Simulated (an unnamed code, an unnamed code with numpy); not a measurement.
Computed results, one entry a study.

```json
{"subject": "InAs: band edges, effective masses and transport", "lattice_ang": [[0.0, 3.0538, 3.0538], [3.0538, 0.0, 3.0538], [3.0538, 3.0538, 0.0]], "atoms": [["In", 1.0, 0.0, 0.0], ["As", 0.25, 0.25, 0.25]], "method": "DFT r2SCAN, scalar-relativistic, plane waves, PAW; PAW set soft_1", "program": "unnamed code and the unnamed code with numpy post-processing", "settings_of_one_run": "cutoff 500 eV, 8×8×8 k-mesh, Gaussian occupations, smearing width 0.01 eV, PAW set soft 1", "cost": "5 runs, 36 s in all on 4 threads of Arm Neoverse V1, shared host (the runs of this entry)", "notes": "Semilocal functionals usually give gaps that are too small, and light masses that are too light along with them. Spin–orbit coupling is left out, which can shift and split bands of the heavier elements.", "results": {"gap": "0.083 eV, direct", "valence_band_maximum": "Γ", "conduction_band_minimum": "Γ", "hole_masses_along_100_from_the_top_branch_down_m": "0.405, 0.405", "hole_masses_along_111_from_the_top_branch_down_m": "0.908, 0.908", "seebeck_coefficient_at_300_k_p_type_1e19_cm_minus3_x_y_z": "331, 331, 331 µV/K"}}
```

[Launcher and loader lines and one remark on files are left out of these logs.]

[Logs are printed without paths, hosts, clocks, repeated set-up lines and the standing remarks that a program may print on its own settings, such as how far it seeks lower states.]

[Hosts, paths, dates, database ids (printed as entryN), source tags and the programs' standing remarks are cut or masked in the printed files.]
